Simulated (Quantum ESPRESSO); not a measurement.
# GeBr2 (invented, CdI2 type): deformation potentials from strained cells, part 2 of 3

Wanted: volume and shear deformation potentials of GeBr2 (invented, CdI2 type), with elastic constants from the same runs. The cell was relaxed beforehand at this level; its volume lies 1.1 % over that of the starting entry.

Quantum ESPRESSO 7.5; DFT LDA, scalar-relativistic, plane waves, PseudoDojo norm-conserving pseudopotentials.

So far. Step 2 (Ground state): At this level the gap is 1.85 eV on the k-mesh of the self-consistent run, which can miss the band edges. Step 3 (Curvature at the band edges): The refined gap is 1.853 eV, within a few meV of the value on the ground-state mesh.

### Step 8. Ground state of the strained cell: along x, +1 %

A stretch along x gives the potentials and stresses for that axis.

The cell differs from the one that the last finished run ended in (a 3.877 → 3.955 Å, b 3.877 → 3.926 Å, c 6.052 → 6.113 Å, γ 120.0 → 120.2°).

File relax.in:

```
&CONTROL
  calculation   = 'relax'
  prefix        = 'x'
  outdir        = './tmp'
  pseudo_dir    = './pseudo'
  tprnfor       = .true.
  tstress       = .true.
  forc_conv_thr = 1.5d-04
  etot_conv_thr = 1.0d-06
  nstep         = 40
/
&SYSTEM
  ibrav       = 0
  nat         = 3
  ntyp        = 2
  ecutwfc     = 78.0
  occupations = 'fixed'
  nbnd        = 16
/
&ELECTRONS
  conv_thr         = 1.0d-10
  mixing_beta      = 0.7
  electron_maxstep = 100
/
&IONS
/
ATOMIC_SPECIES
 Ge     72.6300  Ge.upf
 Br     79.9040  Br.upf
CELL_PARAMETERS angstrom
     3.954888904    0.000000000    0.000000000
    -1.977444452    3.391123029    0.000000000
     0.000000000    0.000000000    6.112872137
ATOMIC_POSITIONS crystal
 Ge     0.000000000   0.000000000   0.000000000
 Br     0.333333333   0.666666667   0.261460147
 Br     0.666666667   0.333333333   0.738539853
K_POINTS automatic
 6 6 4 0 0 0
```

Command:

```console
OMP_NUM_THREADS=1 mpirun -n 4 pw.x -nk 4 -in relax.in > relax.out
```

The program printed:

```text
[banner, memory and clock lines left out]
Program PWSCF v.7.5

     Message from routine setup:
     using ibrav=0 with symmetry is DISCOURAGED, use correct ibrav instead

     G-vector sticks info

     bravais-lattice index     =            0
     lattice parameter (alat)  =       7.4737  a.u.
     unit-cell volume          =     553.2479 (a.u.)^3
     number of atoms/cell      =            3
     number of atomic types    =            2
     number of electrons       =        28.00
[...]
bfgs converged in   9 scf cycles and   8 bfgs steps
     (criteria: energy <  1.0E-06 Ry, force <  1.5E-04 Ry/Bohr)

     End of BFGS Geometry Optimization

     Final energy             =    -241.7201396784 Ry

     File ./tmp/x.bfgs deleted, as requested
Begin final coordinates

ATOMIC_POSITIONS (crystal)
[...]
Br               0.3342476429        0.6684952868        0.2600753878
Br               0.6657523571        0.3315047132        0.7399246122
End final coordinates

     XML data file, charge density, pseudopotentials, collected wavefunctions
[key lines of the parts left out:]
!    total energy              =    -241.72013968 Ry
convergence has been achieved in   5 iterations
```

The job ended after 2 min (4 MPI ranks of Arm Neoverse V2, shared host; peak memory 0.15 GiB; 8 min of CPU time).

The steps of the relaxation:

| step | energy less that of the first step (eV) | largest force (eV/Å) |
| --- | --- | --- |
| 1 | 0.0000 | 0.0504 |
| 2 | -0.0001 | 0.0453 |
| 3 | -0.0002 | 0.0397 |
| 4 | -0.0003 | 0.0313 |
| 5 | -0.0004 | 0.0191 |
| 6 | -0.0005 | 0.0062 |
| 7 | -0.0005 | 0.0057 |
| 8 | -0.0005 | 0.0051 |
| 9 | -0.0005 | 0.0040 |

The atoms that moved most (Å):

| atom | dx | dy | dz | length |
| --- | --- | --- | --- | --- |
| Br3 | 0.000 | -0.006 | 0.008 | 0.010 |
| Br2 | 0.000 | 0.006 | -0.008 | 0.010 |

The relaxed structure:

```
Ge Br
1.0
     3.95489    0.00000    0.00000
    -1.97744    3.39112    0.00000
     0.00000    0.00000    6.11287
Ge Br
1 2
Direct
  0.00000 0.00000 0.00000
  0.33425 0.66850 0.26008
  0.66575 0.33150 0.73992
```

First to last step the energy falls by 0.001 eV; the largest move, 0.010 Å, is that of Br3 and 1 other atom alike.

### Step 9. Strained cell: along x, +1 %

File bands.in:

```
&CONTROL
  verbosity = 'high'
  calculation   = 'bands'
  prefix        = 'x'
  outdir        = './tmp'
  pseudo_dir    = './pseudo'
/
&SYSTEM
  nbnd = 20
  ibrav       = 0
  nat         = 3
  ntyp        = 2
  ecutwfc     = 78.0
  occupations = 'fixed'
/
&ELECTRONS
  diago_full_acc = .true.
  diago_thr_init = 1.0d-9
  conv_thr         = 1.0d-10
  mixing_beta      = 0.7
  electron_maxstep = 100
/
ATOMIC_SPECIES
 Ge     72.6300  Ge.upf
 Br     79.9040  Br.upf
CELL_PARAMETERS angstrom
     3.954888904    0.000000000    0.000000000
    -1.977444452    3.391123029    0.000000000
     0.000000000    0.000000000    6.112872137
ATOMIC_POSITIONS crystal
 Ge     0.000000000   0.000000000   0.000000000
 Br     0.334247643   0.668495287   0.260075388
 Br     0.665752357   0.331504713   0.739924612
K_POINTS crystal
 5
   0.000000000  0.000000000  0.500000000 1
  -0.213278867  0.213278867  0.155357347 1
   0.000000000 -0.213278867  0.155357347 1
  -0.213278867  0.000000000 -0.155357347 1
   0.000000000  0.000000000  0.500000000 1
```

Command:

```console
OMP_NUM_THREADS=1 mpirun -n 4 pw.x -nk 4 -in bands.in > bands.out
```

The program printed:

```text
[banner, memory and clock lines left out]
Program PWSCF v.7.5

     Atomic positions and unit cell read from directory:
     ./tmp/x.save/

     Message from routine setup:
     using ibrav=0 with symmetry is DISCOURAGED, use correct ibrav instead

     G-vector sticks info

     bravais-lattice index     =            0
     lattice parameter (alat)  =       7.4737  a.u.
     unit-cell volume          =     553.2479 (a.u.)^3
     number of atoms/cell      =            3
     number of atomic types    =            2
     number of electrons       =        28.00
[...]
8.1657  11.0113  12.8600  13.6068

          k = 0.0000-0.2487 0.1005 (  6454 PWs)   bands (ev):

[...]
8.1505  11.0196  12.8965  13.6151

          k =-0.2133-0.1244-0.1005 (  6446 PWs)   bands (ev):

[...]
8.1657  11.0113  12.8600  13.6068

     [... levels at further points cut ...]
          k = 0.0000 0.0000 0.3235 (  6464 PWs)   bands (ev):

   -19.6866 -19.6852 -19.6845 -19.6821 -19.6810 -10.4424 -10.0852  -2.4298
     1.6951   2.6825   2.7276   2.9882   3.0242   4.5296   6.3991   7.7100
     7.7508  11.8634  12.8272  12.9738

     XML data file, pseudopotentials, collected wavefunctions
```

Run time: 2.8 s. Hardware: 4 MPI ranks; peak memory 0.15 GiB; 11 s of CPU time.

From the highest filled level of the list; bands 1 to 14 are filled. Levels at the listed points:

| k1 | k2 | k3 | band 12 (eV) | band 13 (eV) | band 14 (eV) | band 15 (eV) | band 16 (eV) | band 17 (eV) |
| --- | --- | --- | --- | --- | --- | --- | --- | --- |
| 0 | 0 | 0.5 | -1.541 | -1.505 | 0 | 1.869 | 3.18 | 3.221 |
| -0.2133 | 0.2133 | 0.1554 | -1.41 | -1.343 | -0.0203 | 2.502 | 3.572 | 3.636 |
| 0 | -0.2133 | 0.1554 | -1.444 | -1.352 | -0.0438 | 2.458 | 3.596 | 3.621 |
| -0.2133 | 0 | -0.1554 | -1.41 | -1.343 | -0.0203 | 2.502 | 3.572 | 3.636 |
| 0 | 0 | 0.5 | -1.541 | -1.505 | 0 | 1.869 | 3.18 | 3.221 |

### Step 10. Ground state of the strained cell: along x, -1 %

The opposite sign, so that central differences cancel the even orders.

The cell differs from the one that the last finished run ended in (a 3.955 → 3.877 Å, b 3.926 → 3.906 Å, γ 120.2 → 119.8°).

Edit relax.in of step 8 so:

```diff
@@ -30,4 +30,4 @@
 CELL_PARAMETERS angstrom
-     3.954888904    0.000000000    0.000000000
-    -1.977444452    3.391123029    0.000000000
+     3.876574272    0.000000000    0.000000000
+    -1.938287136    3.391123029    0.000000000
      0.000000000    0.000000000    6.112872137
```

Command:

```console
OMP_NUM_THREADS=1 mpirun -n 4 pw.x -nk 4 -in relax.in > relax.out
```

The program printed:

```text
[banner, memory and clock lines left out]
Program PWSCF v.7.5

     Message from routine setup:
     using ibrav=0 with symmetry is DISCOURAGED, use correct ibrav instead

     G-vector sticks info

     bravais-lattice index     =            0
     lattice parameter (alat)  =       7.3257  a.u.
     unit-cell volume          =     542.2925 (a.u.)^3
     number of atoms/cell      =            3
     number of atomic types    =            2
     number of electrons       =        28.00
[...]
bfgs converged in   9 scf cycles and   8 bfgs steps
     (criteria: energy <  1.0E-06 Ry, force <  1.5E-04 Ry/Bohr)

     End of BFGS Geometry Optimization

     Final energy             =    -241.7200886939 Ry

     File ./tmp/x.bfgs deleted, as requested
Begin final coordinates

ATOMIC_POSITIONS (crystal)
[...]
Br               0.3324136527        0.6648273064        0.2629931089
Br               0.6675863473        0.3351726936        0.7370068911
End final coordinates

     XML data file, charge density, pseudopotentials, collected wavefunctions
[key lines of the parts left out:]
!    total energy              =    -241.72008869 Ry
convergence has been achieved in   5 iterations
```

It took 2 min on 4 MPI ranks; peak memory 0.15 GiB; 7.8 min of CPU time.

Relaxation path:

| step | energy less that of the first step (eV) | largest force (eV/Å) |
| --- | --- | --- |
| 1 | 0.0000 | 0.0590 |
| 2 | -0.0001 | 0.0524 |
| 3 | -0.0003 | 0.0452 |
| 4 | -0.0004 | 0.0345 |
| 5 | -0.0006 | 0.0189 |
| 6 | -0.0007 | 0.0065 |
| 7 | -0.0007 | 0.0060 |
| 8 | -0.0007 | 0.0053 |
| 9 | -0.0007 | 0.0043 |

The atoms that moved most (Å):

| atom | dx | dy | dz | length |
| --- | --- | --- | --- | --- |
| Br2 | 0.000 | -0.006 | 0.009 | 0.011 |
| Br3 | 0.000 | 0.006 | -0.009 | 0.011 |

Final coordinates:

```
CELL_PARAMETERS angstrom
3.87657 0.00000 0.00000
-1.93829 3.39112 0.00000
0.00000 0.00000 6.11287
ATOMIC_POSITIONS crystal
Ge 0.00000 0.00000 0.00000
Br 0.33241 0.66483 0.26299
Br 0.66759 0.33517 0.73701
```

The relaxation ends 0.2 meV an atom lower, with a largest force of 0.0043 eV/Å.

### Step 11. Strained cell: along x, -1 %

Edit bands.in of step 9 so:

```diff
@@ -26,4 +26,4 @@
 CELL_PARAMETERS angstrom
-     3.954888904    0.000000000    0.000000000
-    -1.977444452    3.391123029    0.000000000
+     3.876574272    0.000000000    0.000000000
+    -1.938287136    3.391123029    0.000000000
      0.000000000    0.000000000    6.112872137
@@ -31,4 +31,4 @@
  Ge     0.000000000   0.000000000   0.000000000
- Br     0.334247643   0.668495287   0.260075388
- Br     0.665752357   0.331504713   0.739924612
+ Br     0.332413653   0.664827306   0.262993109
+ Br     0.667586347   0.335172694   0.737006891
 K_POINTS crystal
```

Command:

```console
OMP_NUM_THREADS=1 mpirun -n 4 pw.x -nk 4 -in bands.in > bands.out
```

The program printed:

```text
[banner, memory and clock lines left out]
Program PWSCF v.7.5

     Atomic positions and unit cell read from directory:
     ./tmp/x.save/

     Message from routine setup:
     using ibrav=0 with symmetry is DISCOURAGED, use correct ibrav instead

     G-vector sticks info

     bravais-lattice index     =            0
     lattice parameter (alat)  =       7.3257  a.u.
     unit-cell volume          =     542.2925 (a.u.)^3
     number of atoms/cell      =            3
     number of atomic types    =            2
     number of electrons       =        28.00
[...]
8.4352  11.2210  13.1668  13.8784

          k = 0.0000-0.2438 0.0985 (  6332 PWs)   bands (ev):

[...]
8.4387  11.2137  13.1280  13.8647

          k =-0.2133-0.1219-0.0985 (  6323 PWs)   bands (ev):

[...]
8.4352  11.2210  13.1668  13.8784

     [... levels at further points cut ...]
          k = 0.0000 0.0000 0.3171 (  6352 PWs)   bands (ev):

   -19.4410 -19.4397 -19.4364 -19.4345 -19.4336 -10.2638  -9.9319  -2.2527
     1.7908   2.9430   2.9900   3.2594   3.3001   4.8768   6.7091   8.0026
     8.0444  12.0020  13.1109  13.2602

     XML data file, pseudopotentials, collected wavefunctions
```

Run time: 2.7 s. Hardware: 4 MPI ranks; peak memory 0.15 GiB.

From the highest filled level of the list; bands 1 to 14 are filled. Levels at the listed points:

| k1 | k2 | k3 | band 12 (eV) | band 13 (eV) | band 14 (eV) | band 15 (eV) | band 16 (eV) | band 17 (eV) |
| --- | --- | --- | --- | --- | --- | --- | --- | --- |
| 0 | 0 | 0.5 | -1.617 | -1.577 | 0 | 1.832 | 3.126 | 3.168 |
| -0.2133 | 0.2133 | 0.1554 | -1.528 | -1.487 | -0.0875 | 2.399 | 3.508 | 3.558 |
| 0 | -0.2133 | 0.1554 | -1.488 | -1.482 | -0.0624 | 2.444 | 3.502 | 3.562 |
| -0.2133 | 0 | -0.1554 | -1.528 | -1.487 | -0.0875 | 2.399 | 3.508 | 3.558 |
| 0 | 0 | 0.5 | -1.617 | -1.577 | 0 | 1.832 | 3.126 | 3.168 |

### Step 12. Ground state of the strained cell: along z, +1 %

A stretch along z gives the potentials and stresses for that axis.

The cell differs from the one that the last finished run ended in (a 3.877 → 3.916 Å, b 3.906 → 3.916 Å, c 6.113 → 6.174 Å, γ 119.8 → 120.0°).

Edit relax.in of step 10 so:

```diff
@@ -30,5 +30,5 @@
 CELL_PARAMETERS angstrom
-     3.876574272    0.000000000    0.000000000
-    -1.938287136    3.391123029    0.000000000
-     0.000000000    0.000000000    6.112872137
+     3.915731588    0.000000000    0.000000000
+    -1.957865794    3.391123029    0.000000000
+     0.000000000    0.000000000    6.174000858
 ATOMIC_POSITIONS crystal
```

Command:

```console
OMP_NUM_THREADS=1 mpirun -n 4 pw.x -nk 4 -in relax.in > relax.out
```

The program printed:

```text
[banner, memory and clock lines left out]
Program PWSCF v.7.5

     Message from routine setup:
     using ibrav=0 with symmetry is DISCOURAGED, use correct ibrav instead

     G-vector sticks info

     bravais-lattice index     =            0
     lattice parameter (alat)  =       7.3997  a.u.
     unit-cell volume          =     553.2479 (a.u.)^3
     number of atoms/cell      =            3
     number of atomic types    =            2
     number of electrons       =        28.00
[...]
bfgs converged in   7 scf cycles and   6 bfgs steps
     (criteria: energy <  1.0E-06 Ry, force <  1.5E-04 Ry/Bohr)

     End of BFGS Geometry Optimization

     Final energy             =    -241.7201587354 Ry

     File ./tmp/x.bfgs deleted, as requested
Begin final coordinates

ATOMIC_POSITIONS (crystal)
[...]
Br               0.3333333330        0.6666666670        0.2594871815
Br               0.6666666670        0.3333333330        0.7405128185
End final coordinates

     XML data file, charge density, pseudopotentials, collected wavefunctions
[key lines of the parts left out:]
!    total energy              =    -241.72015874 Ry
convergence has been achieved in   1 iterations
```

The job ended after 51 s (4 MPI ranks; peak memory 0.15 GiB; 3.4 min of CPU time).

The relaxation ends 0.3 meV an atom lower, with a largest force of 1.3e-5 eV/Å.

### Step 13. Strained cell: along z, +1 %

Edit bands.in of step 11 so:

```diff
@@ -26,9 +26,9 @@
 CELL_PARAMETERS angstrom
-     3.876574272    0.000000000    0.000000000
-    -1.938287136    3.391123029    0.000000000
-     0.000000000    0.000000000    6.112872137
+     3.915731588    0.000000000    0.000000000
+    -1.957865794    3.391123029    0.000000000
+     0.000000000    0.000000000    6.174000858
 ATOMIC_POSITIONS crystal
  Ge     0.000000000   0.000000000   0.000000000
- Br     0.332413653   0.664827306   0.262993109
- Br     0.667586347   0.335172694   0.737006891
+ Br     0.333333333   0.666666667   0.259487182
+ Br     0.666666667   0.333333333   0.740512818
 K_POINTS crystal
```

Command:

```console
OMP_NUM_THREADS=1 mpirun -n 4 pw.x -nk 4 -in bands.in > bands.out
```

The program printed:

```text
[banner, memory and clock lines left out]
Program PWSCF v.7.5

     Atomic positions and unit cell read from directory:
     ./tmp/x.save/

     Message from routine setup:
     using ibrav=0 with symmetry is DISCOURAGED, use correct ibrav instead

     G-vector sticks info

     bravais-lattice index     =            0
     lattice parameter (alat)  =       7.3997  a.u.
     unit-cell volume          =     553.2479 (a.u.)^3
     number of atoms/cell      =            3
     number of atomic types    =            2
     number of electrons       =        28.00
[...]
8.1754  11.0357  12.8910  13.5898

          k = 0.0000-0.2463 0.0985 (  6453 PWs)   bands (ev):

[...]
8.1754  11.0357  12.8910  13.5898

          k =-0.2133-0.1231-0.0985 (  6453 PWs)   bands (ev):

[...]
8.1754  11.0357  12.8910  13.5898

     [... levels at further points cut ...]
          k = 0.0000 0.0000 0.3171 (  6440 PWs)   bands (ev):

   -19.6816 -19.6816 -19.6788 -19.6763 -19.6763 -10.4652 -10.0988  -2.4701
     1.6600   2.7410   2.7410   3.0322   3.0322   4.5553   6.4474   7.7733
     7.7733  11.8449  12.9610  12.9610

     XML data file, pseudopotentials, collected wavefunctions
```

Elapsed: 2.8 s, on 4 MPI ranks; peak memory 0.15 GiB; 11 s of CPU time.

From the highest filled level of the list; bands 1 to 14 are filled. Levels at the listed points:

| k1 | k2 | k3 | band 12 (eV) | band 13 (eV) | band 14 (eV) | band 15 (eV) | band 16 (eV) | band 17 (eV) |
| --- | --- | --- | --- | --- | --- | --- | --- | --- |
| 0 | 0 | 0.5 | -1.523 | -1.523 | 0 | 1.892 | 3.218 | 3.218 |
| -0.2133 | 0.2133 | 0.1554 | -1.437 | -1.418 | -0.039 | 2.486 | 3.6 | 3.62 |
| 0 | -0.2133 | 0.1554 | -1.437 | -1.418 | -0.039 | 2.486 | 3.6 | 3.62 |
| -0.2133 | 0 | -0.1554 | -1.437 | -1.418 | -0.039 | 2.486 | 3.6 | 3.62 |
| 0 | 0 | 0.5 | -1.523 | -1.523 | 0 | 1.892 | 3.218 | 3.218 |

### Step 14. Ground state of the strained cell: along z, -1 %

The opposite sign, so that central differences cancel the even orders.

The cell differs from the one that the last finished run ended in (c 6.174 → 6.052 Å).

Edit relax.in of step 12 so:

```diff
@@ -32,3 +32,3 @@
     -1.957865794    3.391123029    0.000000000
-     0.000000000    0.000000000    6.174000858
+     0.000000000    0.000000000    6.051743416
 ATOMIC_POSITIONS crystal
```

Command:

```console
OMP_NUM_THREADS=1 mpirun -n 4 pw.x -nk 4 -in relax.in > relax.out
```

The program printed:

```text
[banner, memory and clock lines left out]
Program PWSCF v.7.5

     Message from routine setup:
     using ibrav=0 with symmetry is DISCOURAGED, use correct ibrav instead

     G-vector sticks info

     bravais-lattice index     =            0
     lattice parameter (alat)  =       7.3997  a.u.
     unit-cell volume          =     542.2925 (a.u.)^3
     number of atoms/cell      =            3
     number of atomic types    =            2
     number of electrons       =        28.00
[...]
bfgs converged in   7 scf cycles and   6 bfgs steps
     (criteria: energy <  1.0E-06 Ry, force <  1.5E-04 Ry/Bohr)

     End of BFGS Geometry Optimization

     Final energy             =    -241.7201602844 Ry

     File ./tmp/x.bfgs deleted, as requested
Begin final coordinates

ATOMIC_POSITIONS (crystal)
[...]
Br               0.3333333330        0.6666666670        0.2635430833
Br               0.6666666670        0.3333333330        0.7364569167
End final coordinates

     XML data file, charge density, pseudopotentials, collected wavefunctions
[key lines of the parts left out:]
!    total energy              =    -241.72016028 Ry
convergence has been achieved in   1 iterations
```

It took 52 s on 4 MPI ranks; peak memory 0.15 GiB; 3.5 min of CPU time.

[end of part 2 of 3]

[Launcher and loader lines and one remark on files are left out of these logs.]

[Logs are printed without paths, hosts, clocks, repeated set-up lines and the standing remarks that a program may print on its own settings, such as how far it seeks lower states.]

[Hosts, paths, dates, database ids (printed as entryN), source tags and the programs' standing remarks are cut or masked in the printed files.]
